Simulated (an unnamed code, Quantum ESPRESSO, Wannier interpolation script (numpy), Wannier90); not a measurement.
## free-standing triangular Cr monolayer, spacing 3.072 A: anisotropy of the anomalous Hall effect

Aim: see how the Hall vector of free-standing triangular Cr monolayer, spacing 3.072 A follows the direction of the moments.

Main program and level: unnamed code; PBEsol, plane waves, spinors with spin–orbit coupling; Wannier interpolation.

**1. The starting structure**

The cell holds 1 atom: 1 Cr. Cell: a = 3.072 Å, b = 3.072 Å, c = 14.000 Å, α = 90.0°, β = 90.0°, γ = 120.0°. model lattice. Vacuum lies along c.

 

**2. The state with spin–orbit coupling, the unnamed code**

Without spin–orbit coupling the anomalous Hall conductivity of a collinear magnet vanishes, so the run uses two-component states. It also sets the energy scale for the windows of the Wannier step. With the coupling on, the direction of the moments lowers the symmetry and decides which components may be finite. A path through the zone is solved too, as a test for the model.

Starting order: parallel moments, majority spin along (0.00, 0.00, 1.00).

input.yaml reads:

```yaml
crystal:
  lattice:
    - [3.072, 0.0, 0.0]
    - [-1.536, 2.66043, 0.0]
    - [0.0, 0.0, 14.0]
  atoms:
    - { symbol: Cr, position: [0.0, 0.0, 0.5], spin: 2.5, spin_axis: [0.0, 0.0, 1.0] }
kpoints:
  mp_grid: { grid: [8, 8, 1] }
  band_path:
    path:
      - [0.0, 0.0, 0.0]
      - [0.5000000028, -3.8e-09, 0.0]
      - [0.3333333352, 0.3333333276, 0.0]
      - [0.0, 0.0, 0.0]
    npoints: 15
scf:
  occupations: { method: fermi_dirac, width: 0.05 }
  n_extra_bands: 14
  max_iter: 120
hamiltonian:
  xc: pbesol
  pseudopotentials: { kind: nc_fr }
magnetization:
  noncollinear: true
  spin_orbit: true
basis:
  ecutwfc: 1020.0
output:
  write_bands: true
  eigenvalues: true
checkpoint:
  write: ck
```

Command:

```sh
$ dft run input.yaml --threads 2 --pin off --max-ram 6144MiB --backend cpu --events-out ev --progress --plain --runs-dir out
```

Numbers of over 12 decimals in the logs are rounded to 6 here.

What it wrote:

```text
Warning: basis.ecutwfc = 1020 eV is below the records' recommended 1278.935154 eV, and the density's cutoff is lower with it unless basis.ecutrho_ratio is high enough to keep the records' density cutoff: compare with a run at a higher cutoff
scf.n_extra_bands = 14 over 14 filled bands (N_el = 14.0): the run solves 28 bands
Engine: dft, aarch64-unknown-linux-gnu
Pseudopotentials: kind: nc_fr
[...]
k-point 0: bands = [... 10 lower, -2.8105, -2.6945, -2.6266, -1.8057, -1.7679, -1.3680, -0.0666, 0.5069, ... 10 higher]
  k-point 1: bands = [... 10 lower, -2.7952, -2.7100, -2.4935, -2.3006, -1.8209, -0.6106, 0.0484, 0.6800, ... 10 higher]
  k-point 2: bands = [... 10 lower, -2.9748, -2.7859, -2.4724, -2.0707, -1.9041, 0.2328, 0.4183, 0.6466, ... 10 higher]
  k-point 9: bands = [... 10 lower, -2.7854, -2.4947, -2.0862, -0.3587, 0.0616, 0.7196, 1.3368, 1.4399, ... 10 higher]
[key lines of the parts left out:]
SCF converged after 10 iterations
Magnetization: |M| = 4.8509 μB,  M = (+0.0000, -0.0000, +4.8509) μB
Free energy (F): -2416.005992 eV
Fermi energy:    -1.515953 eV
```

It took 35 s on 2 threads of Arm Neoverse V2, shared host; peak memory 0.87 GiB; 70 s of CPU time.

Numbers from this step:

```yaml
fermi_energy: -1.516 eV
magnetization: 4.851 μB
```

The run ends ferromagnetic, in the typed pattern.

The cutoff lies under the one recommended for these potentials, to save time; total energies need not be converged at it.

**3. The Wannier set**

The dense sums are done on a tight-binding model made from this coarse mesh. The frozen window covers the Fermi energy, where the model has to be best; the outer window reaches high to give the trial orbitals states to project on.

Trial orbitals: Cr 4s, Cr 4p and Cr 3d (18 spinor functions). The windows are counted from the Fermi energy of the run before: outer to 38.0 eV above it, frozen to 3.0 eV.

input.yaml, the sections that differ from step 2:

```yaml
kpoints:
  mp_grid: { grid: [8, 8, 1] }
checkpoint:
  read: ck
  post_process_only: true
output:
  wannier:
    kmesh: [5, 5, 1]
    projections:
      - { species: Cr, l: s, shell: 4 }
      - { species: Cr, l: p, shell: 4 }
      - { species: Cr, l: d, shell: 3 }
    seedname: w
    disentanglement:
      window: [-6.44, 36.48]
      frozen_window: [-6.44, 1.48]
      conv_tol: 1.0e-07
      mix: 0.5
    minimise: true
    conv_tol: 1.0e-05
    max_iter: 1500
    write_tb: true
    ahc: { kmesh: [20, 20, 1], sigma_tolerance_s_per_cm: 50.0 }
# crystal, scf, hamiltonian, magnetization, basis: as in step 2
```

What it wrote:

```text
[...]
Cr: the file doesn't list 4p, so it is added from the neutral free atom
[...]
Crystal: 1 atoms, lattice volume = 114.420 Å³
Basis set: ecut = 1020 eV, 8347 PW (Γ)
Bands: 28, of which v1, the nominal top of the filled ones, is band 14 counted from 1 (13 counted from 0)
Symmetry: 12 space group operations + 12 with time reversal
[...]
k-points: 10 of 64 (time reversal used)
[...]
Wannier search: line search 1 of at most 1500: gauge-dependent spread (as the search counts it) 11.1051470 Å², largest recent change 2.8e0 Å² and fall left 8.2e-2 Å² against conv_tol 1.0e-5 Å², 0 stops escaped
WARN: <dir> by an estimate from the overlaps, the levels of the selected subspace lie 0.025 eV from the frozen bands on average, midway between mesh points. Up to 0.02 eV counts as a good interpolation. More projections, another frozen window or a finer output.wannier.kmesh can bring them closer
[key lines of the parts left out:]
Magnetization: |M| = 4.8509 μB,  M = (+0.0000, +0.0000, +4.8509) μB
Free energy (F): -2416.005992 eV
Fermi energy:    -1.515953 eV
```

The job ended after 4.1 min (2 threads; peak memory 2.3 GiB; 8.1 min of CPU time).

Read from the output:

```
gauge-invariant spread                         : 15.59 Å²
total spread                                   : 20.08 Å²
line searches of the spread                    : 68
subspace iterations                            : 100
mean miss of frozen states between mesh points : 0.02482 eV
```

The run warns that some states missed the solver's threshold; the test on the path below shows whether that reached the model.

**4. Sums over the zone**

The Berry curvature peaks sharply where spin–orbit coupling splits states near the Fermi energy, so the sum is repeated on finer meshes, and a temperature smooths the occupation step.

A script picks the subspace from the projections, lowers the spread by a short descent, and takes spin and orbital operators from the orthonormalised projections. Pairs of states closer than 0.02 eV are damped in the spin and orbital sums (the key broadening serves the optics alone). Meshes are rounded to multiples of the Wannier mesh, and the results are averaged over the point group, which imposes its zeros and equalities. The tops of the windows are set anew from the energies on the Wannier mesh. The key l_leaves_out drops the listed p shells from the orbital operator. The cell holds 14.0 Å along the normal, vacuum included. Logs give S/cm of that cell; tables and results give the sheet's conductance, and components with a current or field along the normal have no meaning. The axis is that of the majority spin, which the programs print as a positive magnetization.

berry.in reads:

```
seed = w
model = projections
fermi_energy = -1.51595
temperature = 300
threads = 2
electrons = 6
moments = -0.000 0.000 3.753
meshes = 60 60 1  130 130 1  195 195 1
reduce_mesh = true
outer_window = -6.44 36.22
frozen_window = -6.44 1.48
subspace_iterations = 15
spread_steps = 150
start = atomic
l_leaves_out = 2  # p shells of the metals
broadening = 0.2
plane = -0.5 -0.5 -0.0  1 0 0  0 1 0
plane_points = 61
node_window = 0.2
node_mesh = 14
tight_binding_limit = true
bands_file = bands.tsv
path = 0 0 0  0.5 -3.8e-09 0  0.33333334 0.33333333 0  0 0 0
check_window = 1.5
```

Command:

```sh
$ python berry.py berry.in
```

What it wrote:

```text
Wannier interpolation of Berry-phase quantities

 bands 152, functions 18, k-points 25 (5 5 1), neighbours 8
 states in the outer window: 121 to 143; frozen: 9 to 12
 subspace: Omega_I = 15.5003 A^2 after 15 iterations; least singular value of the projections 1.00e-01; spread descent 150 steps; share on the trial orbitals 0.9458
 total spread 20.3890 A^2
   n      centre (A)                     spread (A^2)
   1   -0.1143    0.6056    6.9984     1.1329
   2    0.5886   -0.0755    7.1004     1.1023
   3    0.0049   -0.0129    7.9081     1.5867
   4    0.1115   -0.2535    6.0245     1.4514
   5    0.6313    0.1181    6.9797     1.1602
   6   -0.6113    0.0408    7.3110     1.1373
[...]
sums are averaged over 24 operations of the point group (12 with time reversal)
 Fermi level of the model for 6 electrons at 300 K: -1.4613 eV (+55 meV from the typed one)

 bands on the path within 1.5 eV of the Fermi level: miss against the run's own, r.m.s. 46.4 meV, largest 298 meV (496 levels)
 model ready after 5 s

 anomalous Hall conductivity at the Fermi level (S/cm)
   mesh            T = 0: yz          zx          xy    |  T: yz          zx          xy       seconds   points summed
   60   60    1          0.0         0.0      -163.3  |         0.0         0.0      -294.6       0.9      3600
  130  130    1          0.0         0.0      -202.6  |         0.0         0.0      -559.7       0.5      1750
  195  195    1          0.0         0.0      -452.0  |         0.0         0.0      -340.9       0.9      3675
 mesh 60 60 1: spin Hall z:xy x:yz y:zx     134.5       0.8       1.2; orbital     217.4    -107.9      53.6; Nernst   0.000   0.000   1.922
 mesh 130 130 1: spin Hall z:xy x:yz y:zx     215.9       0.8       1.2; orbital     244.4    -107.9      66.3; Nernst   0.000   0.000   2.312
 mesh 195 195 1: spin Hall z:xy x:yz y:zx     154.6       0.8       1.1; orbital     246.9    -107.9      67.6; Nernst   0.000   0.000   0.866
 without the off-diagonal position elements, mesh 130 130 1, at T:         0.0         0.0      -559.2
 largest part removed by the averaging on the shifted mesh 60 60 1 (noise of model and mesh): ahc 0, shc 1, ohc 45

 at the Fermi level, T = 300 K: states below 6.000, density of states 0.891 /eV a cell
 anomalous Nernst conductivity yz zx xy (A/(m K)):     0.000     0.000     0.866
 plasma energies xx yy zz (eV):    2.785    2.785    0.000
 spin moment of the model (muB):    0.000    0.000    4.886
 orbital moment about the atoms (muB):   0.0000   0.0000  -0.0187
 spin Hall conductivity ((hbar/e) S/cm); rows current, columns field
   x         0.0        0.0        0.0
             0.0        0.0        0.8
             0.0       -1.1        0.0
   y         0.0        0.0       -0.8
             0.0        0.0        0.0
             1.1        0.0        0.0
   z         0.0      154.6        0.0
          -154.6        0.0        0.0
             0.0        0.0        0.0
 orbital (atom-centred) Hall conductivity ((hbar/e) S/cm); rows current, columns field
   x         0.0        0.0        0.0
             0.0        0.0     -107.9
             0.0      -67.6        0.0
   y         0.0        0.0      107.9
             0.0        0.0        0.0
            67.6        0.0        0.0
   z         0.0      246.9        0.0
          -246.9        0.0        0.0
             0.0        0.0        0.0
[...]
curvature map on 61 x 61 points: largest |Omega| x y z (A^2)        0.0        0.0     1670.0

 touching points of neighbouring bands within 0.2 eV: 6 found (0 s; the search isn't exhaustive)
    k (fractional)              lower band  E-EF (eV)  Chern number
  -0.4001   0.3835   0.0000        6      -0.058 line or unresolved
   0.4207  -0.3869   0.0000        6       0.048 line or unresolved
  -0.0373   0.4274   0.0000        6       0.088 line or unresolved
   0.4212  -0.0344   0.0000        6       0.050 line or unresolved
   0.0183  -0.4019   0.0000        6      -0.050 line or unresolved
  -0.4043   0.0214   0.0000        6      -0.041 line or unresolved

 done after 8 s
```

The job ended after 8.4 s (2 threads; peak memory 0.39 GiB).

Counting electrons on the dense mesh moves the Fermi energy by +55 meV from the typed one; the mesh and smearing of the self-consistent run and the miss of the model all enter. All sums of the script use the moved value.

The model follows the run's bands within 1.5 eV of the Fermi energy to 46 meV r.m.s. and 298 meV at worst, inside the 50 and 400 meV that were set as limits.

On the meshes from coarse to fine the Hall conductance at 300 K reads -1.064, -2.023 and -1.232 e²/h. The last step changes it by about 64 %, so the sum is not converged.

On the meshes from coarse to fine the spin Hall component z:xy at 300 K reads 0.486, 0.780 and 0.559 (hbar/e) e²/h. The last step changes it by about 40 %, so the sum is not converged.

T = 300 K, mesh [195, 195, 1]. Table of anomalous Hall conductivity, xy by shift of the Fermi energy, zero at the neutral filling:

```csv
shift of the Fermi energy (eV),"anomalous Hall conductivity, xy (e²/h)"
-1.50,-0.043
-1.40,0.237
-1.30,1.06
-1.20,1.17
-1.10,0.463
-1.00,0.171
-0.90,0.064
-0.80,0.031
-0.65,-0.15
-0.55,-0.321
-0.45,-0.381
-0.35,-0.567
-0.25,-0.169
-0.15,-0.244
-0.05,-0.759
0.00,-1.23
0.05,-1.12
0.15,-0.351
0.25,-0.165
0.35,-0.102
0.45,-0.067
0.55,-0.043
0.65,-0.034
0.80,-0.035
0.90,-0.043
1.00,-0.051
1.10,-0.04
1.20,-0.008
1.30,-0.021
1.40,-0.017
1.50,-0.024
```

T = 300 K, mesh [195, 195, 1]. Spin Hall conductivity, z:xy against shift of the Fermi energy, zero at the neutral filling:

```csv
shift of the Fermi energy (eV),"spin Hall conductivity, z:xy ((hbar/e) e²/h)"
-1.50,-0.016
-1.35,-0.24
-1.20,-0.549
-1.05,-0.134
-0.95,-0.052
-0.80,-0.012
-0.65,0.027
-0.50,0.08
-0.35,0.249
-0.20,0.085
-0.05,0.353
0.00,0.559
0.05,0.511
0.20,0.109
0.35,0.046
0.50,0.019
0.65,0.007
0.80,0.002
0.95,-0.007
1.05,-0.009
1.20,0.002
1.35,0.004
1.50,0.001
```

**5. SCF on spinors, the unnamed code**

The moments are set along another axis, and the chain is run anew.

Starting order: parallel moments, majority spin along (1.00, 0.00, 0.00).

input.yaml, the sections that differ from step 3:

```yaml
crystal:
  lattice:
    - [3.072, 0.0, 0.0]
    - [-1.536, 2.66043, 0.0]
    - [0.0, 0.0, 14.0]
  atoms:
    - { symbol: Cr, position: [0.0, 0.0, 0.5], spin: 2.5, spin_axis: [1.0, 0.0, 0.0] }
kpoints:
  mp_grid: { grid: [8, 8, 1] }
  band_path:
    path:
      - [0.0, 0.0, 0.0]
      - [0.5000000028, -3.8e-09, 0.0]
      - [0.3333333352, 0.3333333276, 0.0]
      - [0.0, 0.0, 0.0]
    npoints: 15
output:
  write_bands: true
  eigenvalues: true
checkpoint:
  write: ck
# scf, hamiltonian, magnetization, basis: as in step 3
```

Command:

```sh
$ dft run input.yaml --threads 2 --pin off --max-ram 6144MiB --backend cpu --events-out ev --progress --plain --runs-dir out
```

What it wrote:

```text
[...]
Crystal: 1 atoms, lattice volume = 114.420 Å³
Basis set: ecut = 1020 eV, 8347 PW (Γ)
Bands: 28, of which v1, the nominal top of the filled ones, is band 14 counted from 1 (13 counted from 0)
Symmetry: 4 space group operations + 4 with time reversal
[...]
k-points: 21 of 64
Projection manifold: j_resolved (fully-relativistic pseudo-atomic orbitals)
[...]
k-point 0: bands = [... 10 lower, -2.8112, -2.6610, -2.6610, -1.7862, -1.7854, -1.3682, -0.0664, 0.5067, ... 10 higher]
  k-point 1: bands = [... 10 lower, -2.7918, -2.7114, -2.4980, -2.2981, -1.8206, -0.6104, 0.0485, 0.6801, ... 10 higher]
  k-point 2: bands = [... 10 lower, -2.9743, -2.7871, -2.4701, -2.0741, -1.9022, 0.2327, 0.4201, 0.6464, ... 10 higher]
  k-point 20: bands = [... 10 lower, -2.9637, -2.3221, -2.1378, -0.8153, -0.2810, -0.1047, 0.5362, 1.6135, ... 10 higher]
[key lines of the parts left out:]
SCF converged after 10 iterations
Magnetization: |M| = 4.8514 μB,  M = (+4.8514, -0.0000, +0.0000) μB
Free energy (F): -2416.005858 eV
Fermi energy:    -1.516296 eV
```

Wall time 49 s (2 threads); peak memory 0.94 GiB; 97 s of CPU time.

Numbers from this step:

* Fermi energy: -1.516 eV
* magnetization: 4.851 μB

The run ends ferromagnetic, in the typed pattern.

[end of part 1 of 2]

[Logs and program files are shortened in this print: banners, set-up blocks, solver, clock and traceback lines can be left out without a mark of their own.]

[Logs are printed without paths, hosts, clocks, repeated set-up lines and the standing remarks that a program may print on its own settings, such as how far it seeks lower states.]

[Hosts, paths, dates, database ids (printed as entryN), source tags and the programs' standing remarks are cut or masked in the printed files.]

[Where a cell is said to come from a database of computed structures, the database is the Materials Project.]

[Lattice constants of own cells that a recipe calls measured were typed without a cited source.]

[This study's Quantum ESPRESSO runs used version 7.5.]
